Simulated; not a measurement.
# From contact to tunnelling in a linear Y chain

Wanted: the passage from contact to tunnelling in a linear Y chain.

Main program and level: unnamed code; DFT PBE, plane waves, PAW; relaxation of a chain's period, in the first sound run; inputs show where later runs differ.

### Step 1. The starting structure

The cell holds 1 atom: 1 Y. Cell: a = 7.500 Å, b = 7.500 Å, c = 3.534 Å, α = 90.0°, β = 90.0°, γ = 90.0°. Vacuum lies along a and b. The structure's axis is c.

Structure file:

```cif
data_structure
_symmetry_space_group_name_H-M 'P 1'
_symmetry_Int_Tables_number 1
_cell_length_a 7.5000
_cell_length_b 7.5000
_cell_length_c 3.5340
_cell_angle_alpha 90.000
_cell_angle_beta 90.000
_cell_angle_gamma 90.000
_cell_volume 198.79
loop_
_atom_site_label
_atom_site_type_symbol
_atom_site_fract_x
_atom_site_fract_y
_atom_site_fract_z
_atom_site_occupancy
Y1 Y 0.50000 0.50000 0.00000 1
```

### Step 2. The relaxed wire

Band widths follow the bond lengths, so the chain is relaxed first. The atoms and the third cell vector are free; the box across stays fixed as vacuum. Moments are seeded so that a magnetic state can form if it lies lower. A Fermi-Dirac smearing is set since the result may be a metal. The pressure printed is a third of the stress's trace over the whole box, vacuum included; only the stress along the axis is relaxed.

input.yaml

```yaml
crystal:
  lattice:
    - [7.5, 0.0, 0.0]
    - [0.0, 7.5, 0.0]
    - [0.0, 0.0, 3.534]
  atoms:
    - { symbol: "Y", position: [0.5, 0.5, 0.0], spin: 1.0 }
magnetization:
  spin_polarized: true
kpoints:
  mp_grid: { grid: [1, 1, 23] }
scf:
  occupations: { method: fermi_dirac, width: 0.05 }
hamiltonian:
  xc: pbe
relax:
  cell: { fix: [a, b, alpha, beta, gamma] }
  max_steps: 60
```

Command:

```sh
$ dft run input.yaml --threads 4 --pin off --max-ram 8192MiB --backend cpu --events-out ev --progress --plain --runs-dir out
```

Numbers of over 12 decimals in the logs are rounded to 6 here.

What it wrote:

```text
Engine: dft, x86_64-unknown-linux-gnu
Pseudopotentials: kind: paw
Pseudopotential: Y, paw, valence charge 11, recommended cutoff 420 eV (normal), Y.paw
Functional definition: PBE
  parameter kappa = 0.804
  parameter beta = 0.066725
  exchange = pbe_x(kappa = kappa, mu = beta*pi^2/3)
  correlation = pbe_c(beta = beta)
Crystal: 1 atoms, lattice volume = 198.787 Å³
Basis set: ecut = 420 eV, 3891 PW (Γ), exchange–correlation on 108×108×48 points (8 copies of the dense FFT grid, shifted against one another)
Bands: 10, of which v1, the nominal top of the filled ones, is band 6 counted from 1 (5 counted from 0)
Symmetry: 16 space group operations
Space group: P4/mmm (ITA 123), of the structure as read, at distance tolerance 5.8e-5 Å
Magnetic group: BNS 123.339 (UNI 999), of the structure as read, at distance tolerance 5.8e-5 Å
k-points: 12 of 23
Non-local potential: Y, projectors of the file, l = 0: 3, l = 1: 2, l = 2: 2, l = 3: 1
PAW form: soft (Blöchl's): semilocal exchange-correlation on the pseudo side does not see the compensation charge
PAW one-centre angular grid: Y, 590 points (default); XC on 64 Gauss nodes
Initial density: superposition of atomic densities (neutral atoms: chi_scale 0, normalization atom)
Starting moments: Σ|m| = 1 μB on 1 of 1 site
Initial wavefunctions: pseudopotential atomic-orbital guess
Functional: x = pbe(κ = 0.804, μ = 0.219515), c = pbe(β = 0.066725)
SCF iter   1: F=—  HF=-3845.769880 eV  |F-HF|=—  |Δ(HF+E_count)|=         —  Δρ=9.30e-3 (↑9.30e-3 ↓4.53e-3)  dr2=8.50e-1  dr2_m=1.86e-2  M=1.203 μB ∫|m|=1.203 μB  β_m=0.30  ethr=3.10e-3  ⟨swp⟩=3.8  Hψ=1313  notcnv=0
Mixer restart at iter 1: flushing history
preconditioner: auto → LDOS  [metal: Δε(μ)=0.067 eV  Ē_g=1.902 eV  σ=0.050 eV  W_gap=0.32  n_scr=12 (ndim 8)  ℏωp=4.6 eV  f_vac=0.454  D(μ)=3.90/eV (n_scr^D=22)]
spin=Collinear: LDOS preconditioning applied to the charge; magnetization (m = ρ↑ − ρ↓) channel mixes plain (no charge-response kernel on spin).
SCF iter   2: F=—  HF=-3845.722062 eV  |F-HF|=—  |Δ(HF+E_count)|=   4.78e-2  Δρ=7.01e-3 (↑7.01e-3 ↓3.15e-3)  dr2=4.78e-1  dr2_m=1.26e-2  M=1.287 μB ∫|m|=1.287 μB  β_m=0.65  ethr=3.10e-3  ⟨swp⟩=1.5  Hψ=454  notcnv=0
SCF iter   3: F=—  HF=-3845.689114 eV  |F-HF|=—  |Δ(HF+E_count)|=   3.29e-2  Δρ=1.97e-3 (↑1.97e-3 ↓1.84e-3)  dr2=2.06e-2  dr2_m=1.15e-3  M=1.514 μB ∫|m|=1.514 μB  β_m=0.82  ethr=3.10e-3  ⟨swp⟩=2.7  Hψ=418  notcnv=0
SCF iter   4: F=—  HF=-3845.720196 eV  |F-HF|=—  |Δ(HF+E_count)|=         —  Δρ=5.01e-4 (↑3.50e-4 ↓5.01e-4)  dr2=1.97e-3  dr2_m=8.02e-5  M=1.531 μB ∫|m|=1.531 μB  β_m=0.82  ethr=1.87e-4  ⟨swp⟩=2.1  Hψ=421  notcnv=0
Mixer restart at iter 4: flushing history
SCF iter   5: F=—  HF=-3845.720827 eV  |F-HF|=—  |Δ(HF+E_count)|=   6.31e-4  Δρ=1.76e-4 (↑1.76e-4 ↓1.58e-4)  dr2=2.15e-4  dr2_m=1.86e-5  M=1.526 μB ∫|m|=1.526 μB  β_m=0.91  ethr=1.79e-5  ⟨swp⟩=2.7  Hψ=401  notcnv=0
SCF iter   6: F=—  HF=-3845.721138 eV  |F-HF|=—  |Δ(HF+E_count)|=   3.11e-4  Δρ=7.57e-5 (↑3.89e-5 ↓7.57e-5)  dr2=4.82e-5  dr2_m=2.51e-6  M=1.525 μB ∫|m|=1.525 μB  β_m=0.96  ethr=1.95e-6  ⟨swp⟩=2.2  Hψ=328  notcnv=0
SCF iter   7: F=—  HF=-3845.721192 eV  |F-HF|=—  |Δ(HF+E_count)|=   5.37e-5  Δρ=1.68e-5 (↑1.63e-5 ↓1.68e-5)  dr2=1.11e-6  dr2_m=4.11e-7  M=1.524 μB ∫|m|=1.524 μB  β_m=0.98  ethr=4.38e-7  ⟨swp⟩=2.2  Hψ=329  notcnv=0
SCF iter   8: F=—  HF=-3845.721197 eV  |F-HF|=—  |Δ(HF+E_count)|=   5.39e-6  Δρ=6.61e-6 (↑6.61e-6 ↓5.33e-6)  dr2=6.01e-8  dr2_m=4.88e-8  M=1.524 μB ∫|m|=1.524 μB  β_m=0.99  ethr=1.01e-8  ⟨swp⟩=2.5  Hψ=385  notcnv=0
SCF iter   9: F=—  HF=-3845.721197 eV  |F-HF|=—  |Δ(HF+E_count)|=   4.51e-7  Δρ=1.97e-6 (↑1.97e-6 ↓1.33e-6)  dr2=9.22e-9  dr2_m=2.88e-9  M=1.524 μB ∫|m|=1.524 μB  β_m=0.98  ethr=5.46e-10  ⟨swp⟩=2.4  Hψ=411  notcnv=0
SCF iter  10: F=-3845.721197 eV  HF=-3845.721197 eV  |F-HF|=1.17e-9  |Δ(HF+E_count)|=   2.31e-8  Δρ=4.62e-7 (↑4.62e-7 ↓1.88e-7)  dr2=6.04e-10  dr2_m=1.30e-10  M=1.524 μB ∫|m|=1.524 μB  ethr=8.39e-11  ⟨swp⟩=1.8  Hψ=767  notcnv=0
SCF 1 converged in 10 iterations: F = -3845.721197 eV  dr2 = 6.04e-10
  greatest PAW one-centre occupation: 0.994 electrons in one spin orbital (limit 2), on the Y atom at site 0 (counted from 0), in its partial waves of l = 0
relax step   1: F+E_penalty+E_count = -3845.72119737 eV  Δ(F+E_penalty+E_count) = +0.000e0 eV  max|allowed force component| = 0.000e0 eV/Å  Δτ_max = 0.0000 Å  P = -0.838 GPa  Ω = 198.787 Å³  fix = [a, b, alpha, beta, gamma]  reactions: a -0.481, b -0.481 GPa  (10 SCF iters, dr2 threshold 1.00e-7 eV, accepted)
Crystal: 1 atoms, lattice volume = 193.925 Å³
Basis set: ecut = 420 eV, 3795 PW (Γ), exchange–correlation on 108×108×48 points (8 copies of the dense FFT grid, shifted against one another)
Initial density: handed on by an earlier stage of this run
Starting moments: Σ|m| = 1 μB on 1 of 1 site; this step starts from the density that it was given
Initial wavefunctions: those handed on with the density
iter 1 solved again at ethr=3.12e-5 eV; its pass at ethr=3.10e-3 eV (dr2=3.44e-3 eV) is discarded
SCF iter   1: F=—  HF=-3845.762741 eV  |F-HF|=—  |Δ(HF+E_count)|=         —  Δρ=6.64e-4 (↑6.64e-4 ↓2.91e-4)  dr2=3.62e-3  dr2_m=1.70e-4  M=1.526 μB ∫|m|=1.526 μB  β_m=0.65  ethr=3.12e-5  ⟨swp⟩=1.3  Hψ=1729  notcnv=0
preconditioner: auto → LDOS  [metal: Δε(μ)=0.072 eV  Ē_g=1.864 eV  σ=0.050 eV  W_gap=0.34  n_scr=8 (ndim 8)  ℏωp=4.6 eV  f_vac=0.440  D(μ)=1.94/eV (n_scr^D=8)]
spin=Collinear: LDOS preconditioning applied to the charge; magnetization (m = ρ↑ − ρ↓) channel mixes plain (no charge-response kernel on spin).
SCF iter   2: F=—  HF=-3845.764341 eV  |F-HF|=—  |Δ(HF+E_count)|=   1.60e-3  Δρ=4.00e-4 (↑4.00e-4 ↓1.20e-4)  dr2=6.18e-4  dr2_m=6.26e-5  M=1.534 μB ∫|m|=1.534 μB  β_m=0.58  ethr=3.12e-5  ⟨swp⟩=2.1  Hψ=301  notcnv=0
SCF iter   3: F=—  HF=-3845.764380 eV  |F-HF|=—  |Δ(HF+E_count)|=   3.92e-5  Δρ=1.72e-4 (↑1.72e-4 ↓1.02e-4)  dr2=1.01e-4  dr2_m=1.32e-5  M=1.539 μB ∫|m|=1.539 μB  β_m=0.77  ethr=5.62e-6  ⟨swp⟩=1.8  Hψ=268  notcnv=0
SCF iter   4: F=—  HF=-3845.764491 eV  |F-HF|=—  |Δ(HF+E_count)|=   1.11e-4  Δρ=3.75e-5 (↑3.75e-5 ↓3.07e-5)  dr2=6.33e-6  dr2_m=3.99e-7  M=1.541 μB ∫|m|=1.541 μB  β_m=0.84  ethr=9.21e-7  ⟨swp⟩=2.2  Hψ=344  notcnv=0
SCF iter   5: F=—  HF=-3845.764503 eV  |F-HF|=—  |Δ(HF+E_count)|=   1.12e-5  Δρ=9.67e-6 (↑8.36e-6 ↓9.67e-6)  dr2=5.23e-7  dr2_m=3.60e-8  M=1.540 μB ∫|m|=1.540 μB  β_m=0.92  ethr=5.76e-8  ⟨swp⟩=2.3  Hψ=309  notcnv=0
iter 6 did not close the SCF: its close was put off for a magnetic moment that had not settled (scf_convergence_deferred on its scf_iter line)
[...]
SCF iter   7: F=-3845.819704 eV  HF=-3845.819704 eV  |F-HF|=2.00e-8  |Δ(HF+E_count)|=   2.82e-7  Δρ=2.19e-6 (↑1.74e-6 ↓2.19e-6)  dr2=1.32e-8  dr2_m=5.31e-9  M=1.651 μB ∫|m|=1.651 μB  β_m=0.95  ethr=9.09e-10  ⟨swp⟩=2.7  Hψ=896  notcnv=0
iter 8 did not close the SCF: its close was put off for a magnetic moment that had not settled (scf_convergence_deferred on its scf_iter line)
SCF iter   8: F=-3845.819704 eV  HF=-3845.819704 eV  |F-HF|=2.28e-9  |Δ(HF+E_count)|=   3.81e-8  Δρ=6.50e-7 (↑5.27e-7 ↓6.50e-7)  dr2=3.72e-10  dr2_m=5.54e-10  M=1.651 μB ∫|m|=1.651 μB  β_m=0.98  ethr=1.20e-10  ⟨swp⟩=1.5  Hψ=815  notcnv=0
SCF iter   9: F=-3845.819704 eV  HF=-3845.819704 eV  |F-HF|=9.64e-11  |Δ(HF+E_count)|=   4.20e-9  Δρ=1.96e-7 (↑1.96e-7 ↓7.80e-8)  dr2=4.68e-11  dr2_m=2.41e-11  M=1.651 μB ∫|m|=1.651 μB  ethr=3.38e-12  ⟨swp⟩=1.0  Hψ=760  notcnv=0
SCF 3 converged in 9 iterations: F = -3845.819704 eV  dr2 = 4.68e-11
relax step   3: F+E_penalty+E_count = -3845.81970380 eV  Δ(F+E_penalty+E_count) = -5.520e-2 eV  max|allowed force component| = 0.000e0 eV/Å  Δτ_max = 0.0000 Å  P = -0.483 GPa  Ω = 184.234 Å³  energy of the carried Pulay correction = +3.758e-5 eV  fix = [a, b, alpha, beta, gamma]  reactions: a -0.494, b -0.494 GPa  (9 SCF iters, dr2 threshold 1.00e-7 eV, accepted)
[...]
relax step   4: F+E_penalty+E_count = -3845.83177204 eV  Δ(F+E_penalty+E_count) = -1.207e-2 eV  max|allowed force component| = 0.000e0 eV/Å  Δτ_max = 0.0000 Å  P = -0.595 GPa  Ω = 178.782 Å³  energy of the carried Pulay correction = +5.258e-5 eV  fix = [a, b, alpha, beta, gamma]  reactions: a -0.472, b -0.472 GPa  (63 SCF iters, dr2 threshold 1.00e-7 eV, accepted)
[...]
relax step   5: F+E_penalty+E_count = -3845.87207257 eV  Δ(F+E_penalty+E_count) = -4.030e-2 eV  max|allowed force component| = 0.000e0 eV/Å  Δτ_max = 0.0000 Å  P = -0.400 GPa  Ω = 169.092 Å³  energy of the carried Pulay correction = +8.059e-5 eV  fix = [a, b, alpha, beta, gamma]  reactions: a -0.522, b -0.522 GPa  (12 SCF iters, dr2 threshold 1.00e-7 eV, accepted)
[...]
relax step   6: F+E_penalty+E_count = -3845.87185058 eV  Δ(F+E_penalty+E_count) = +2.220e-4 eV  max|allowed force component| = 0.000e0 eV/Å  Δτ_max = 0.0000 Å  P = -0.296 GPa  Ω = 166.871 Å³  energy of the carried Pulay correction = +8.726e-5 eV  fix = [a, b, alpha, beta, gamma]  (10 SCF iters, dr2 threshold 6.12e-8 eV, rejected (line search))
[...]
relax step   7: F+E_penalty+E_count = -3845.87255866 eV  Δ(F+E_penalty+E_count) = -4.861e-4 eV  max|allowed force component| = 0.000e0 eV/Å  Δτ_max = 0.0000 Å  P = -0.350 GPa  Ω = 168.067 Å³  energy of the carried Pulay correction = +8.366e-5 eV  fix = [a, b, alpha, beta, gamma]  reactions: a -0.528, b -0.528 GPa  (9 SCF iters, accepted)
Basis set: ecut = 420 eV, 3289 PW (Γ), exchange–correlation on 108×108×40 points (8 copies of the dense FFT grid, shifted against one another)
Initial wavefunctions: pseudopotential atomic-orbital guess (no wavefunctions were taken with the density)
iter 1 solved again at ethr=6.09e-8 eV; its pass at ethr=3.10e-3 eV (dr2=6.70e-6 eV) is discarded
SCF iter   1: F=—  HF=-3845.872485 eV  |F-HF|=—  |Δ(HF+E_count)|=         —  Δρ=7.21e-6 (↑7.19e-6 ↓7.21e-6)  dr2=3.74e-8  dr2_m=2.83e-12  M=-0.000 μB ∫|m|=0.000 μB  β_m=0.65  ethr=6.09e-8  ⟨swp⟩=3.9  Hψ=2202  notcnv=0
preconditioner: auto → none  [insulator: Δε(μ)=0.221 eV  Ē_g=2.042 eV  σ=0.050 eV  W_gap=0.65  n_scr=12 (ndim 8)  ℏωp=5.0 eV  f_vac=0.468  D(μ)=2.32/eV (n_scr^D=8)  ε∞_Penn≈6.9]
SCF iter   2: F=—  HF=-3845.872485 eV  |F-HF|=—  |Δ(HF+E_count)|=   1.97e-7  Δρ=2.51e-6 (↑2.50e-6 ↓2.51e-6)  dr2=5.37e-9  dr2_m=1.60e-12  M=-0.000 μB ∫|m|=0.000 μB  β_m=0.60  ethr=3.40e-10  ⟨swp⟩=2.1  Hψ=376  notcnv=0
SCF iter   3: F=—  HF=-3845.872485 eV  |F-HF|=—  |Δ(HF+E_count)|=   2.78e-8  Δρ=4.84e-7 (↑4.78e-7 ↓4.84e-7)  dr2=3.30e-10  dr2_m=8.00e-13  M=-0.000 μB ∫|m|=0.000 μB  β_m=0.57  ethr=4.88e-11  ⟨swp⟩=3.0  Hψ=375  notcnv=0
SCF iter   4: F=—  HF=-3845.872485 eV  |F-HF|=—  |Δ(HF+E_count)|=  8.32e-10  Δρ=7.24e-8 (↑6.48e-8 ↓7.24e-8)  dr2=8.31e-12  dr2_m=4.89e-13  M=-0.000 μB ∫|m|=0.000 μB  β_m=0.74  ethr=3.00e-12  ⟨swp⟩=3.0  Hψ=406  notcnv=0
SCF iter   5: F=-3845.872485 eV  HF=-3845.872485 eV  |F-HF|=4.55e-13  |Δ(HF+E_count)|=  3.59e-11  Δρ=1.17e-8 (↑1.13e-8 ↓1.17e-8)  dr2=2.16e-13  dr2_m=1.39e-13  M=-0.000 μB ∫|m|=0.000 μB  ethr=1.00e-12  ⟨swp⟩=4.0  Hψ=889  notcnv=0
the starting moments were not kept: the SCF closed with an absolute magnetisation of 2.3e-6 μB, where they sum to 1 μB in size (1 site). That is at most 0.1 of that sum. Measured as dr2_m measures the in/out step, that magnetisation stands 1.2e-12 eV from none, at or under the dr2_threshold of 1.0e-11 eV: it is no larger than a step whose dr2_m would equal this threshold.
SCF 8 converged in 5 iterations: F = -3845.872485 eV  dr2 = 2.16e-13
relax step   8: F+E_penalty+E_count = -3845.87248514 eV  Δ(F+E_penalty+E_count) = +7.352e-5 eV  max|allowed force component| = 0.000e0 eV/Å  Δτ_max = 0.0000 Å  P = -0.350 GPa  Ω = 168.067 Å³  fix = [a, b, alpha, beta, gamma]  reactions: a -0.528, b -0.528 GPa  stress off target by 4.79e-3 GPa on what of the cell is left free  SCF on the basis re-selected at this cell (its energy is not comparable with the rows above)  (5 SCF iters)
basis re-selected at this cell: Δ(F+E_penalty+E_count) = +7.352e-5 eV, ΔP = -0.000 GPa vs the last step (what re-selecting the basis moved, of the pressure what is left beyond the Pulay correction that the steps carried, after the strain that the cell walked since its last selection, with what the two solves' SCF thresholds leave and, on support functions, any second-order correction that the steps lacked; it is no measure of the basis error at this ecutwfc). The dense FFT grid was sized anew with the basis: this SCF ran on 54×54×20 points, the steps before it on 54×54×24, so part of this shift can come from that change (see relax.cell in the input reference). [rest of the remark cut]
SCF converged after 5 iterations
Magnetization: -0.0000 μB (5.5000 up, 5.5000 down)
Absolute magnetization: 0.0000 μB (∫|ρ↑−ρ↓|, with the PAW one-centre terms)
Spin contamination: 0.0000 ħ² per cell (⟨S²⟩ above its minimum at these occupations)
Per-site moments (μB) at R_I (Å): [(-1.2562125486559723e-6, 1.232491)]
Free energy (F): -3845.872485 eV
Harris-Foulkes:  -3845.872485 eV  (|F-HF|=4.55e-13)
Internal energy: -3845.852870 eV  (E = F + TS)
E sigma→0 (E₀):  -3845.862678 eV
Entropy (-TS):   -0.019615 eV (-19.615 meV/atom)
Fermi energy:    -0.422437 eV
--- Per-component energies (eV) ---
  E_band       = -234.809498
  E_kinetic    = 304.261442
  E_local      = -1478.683218  (includes V_loc(G=0)·N_el)
  E_nonlocal   = 51.337062
  E_hartree    = 568.715752
  E_xc         = -170.738752
  E_vxc        = -195.603454  (∫ρ·V_xc dr)
  E_paw        = -2825.604659  (= ΣΔE_a)
  E_vpaw       = -53.552846  (= ΣTr[D̂ρ^β])
  E_aug_tail   = 0.000003  (compensation charges beyond the density's cutoff)
  E_ewald      = -295.140500
  E_smearing   = -0.019615  (= −TS)
  E_closure    = -0.000000  (closes the sum)
  Σ components = -3845.872485   (vs F -3845.872485, Δ=0.00e0)
--- Forces (eV/Å), atoms counted from 1 ---
  atom   1  Y      0.00000000    -0.00000000     0.00000000
  max |Σ_I F_I| component: 6.31e-30 eV/Å
--- Stress (GPa, compression-positive) ---
       -0.528139       0.000000       0.000000
        0.000000      -0.528139       0.000000
        0.000000       0.000000       0.004789
  P = ⅓ Tr σ = -0.3505 GPa (-3.505 kbar)
--- Relaxed structure (7 steps of the walk, 6 accepted, 1 SCFs on fresh bases) ---
  F+E_penalty+E_count = -3845.87248514 eV   max|allowed force component| = 0.000e0 eV/Å   (the final SCF, on the basis selected at the relaxed cell)
  cell:  # Å, volume = 168.0670 Å³
    - [7.5, 0.0, 0.0]
    - [0.0, 7.5, 0.0]
    - [0.0, 0.0, 2.987858]
  atoms:
    - { symbol: Y, position: [0.5, 0.5, 0.0] }
```

Elapsed: 30 s, on 4 threads of Intel Xeon Platinum 8259CL at 2.50GHz (Skylake/Cascade Lake), shared host; peak memory 0.53 GiB.

Relaxation path:

```csv
step,energy less that of the first step (eV),largest force component (eV/Å),pressure (GPa),volume (Å³)
1,0.0000,0.0000,-0.84,198.79
2,-0.0433,0.0000,-0.75,193.92
3,-0.0985,0.0000,-0.48,184.23
4,-0.1106,0.0000,-0.59,178.78
5,-0.1509,0.0000,-0.40,169.09
6,-0.1507,0.0000,-0.30,166.87
7,-0.1514,0.0000,-0.35,168.07
8*,-0.1513,0.0000,-0.35,168.07
```

Relaxation steps marked * repeat the geometry before them on a plane-wave basis chosen anew for their cell, so energy and pressure can jump there. Relaxation step 6 was tried and not accepted.

```
cell as run  before  after   change
      c (Å)   3.534  2.988  -15.5 %
```

The relaxed structure:

```
Y
1.0
     7.50000    0.00000    0.00000
     0.00000    7.50000    0.00000
     0.00000    0.00000    2.98786
Y
1
Direct
  0.50000 0.50000 0.00000
```

Numbers from this step:

| Item | Value |
| --- | --- |
| energy at zero smearing | -3845.8627 eV |
| cell length along the wire | 2.988 Å |

The cell's length comes to 2.988 Å with no moment. That is -15 % against the start, more than a small adjustment.

The cell shrank by 15.5 % in its periodic edges.

(Part 1 of 4 ends here.)

[Logs are printed without paths, hosts, clocks, repeated set-up lines and the standing remarks that a program may print on its own settings, such as how far it seeks lower states.]

[Hosts, paths, dates, database ids (printed as entryN), source tags and the programs' standing remarks are cut or masked in the printed files.]
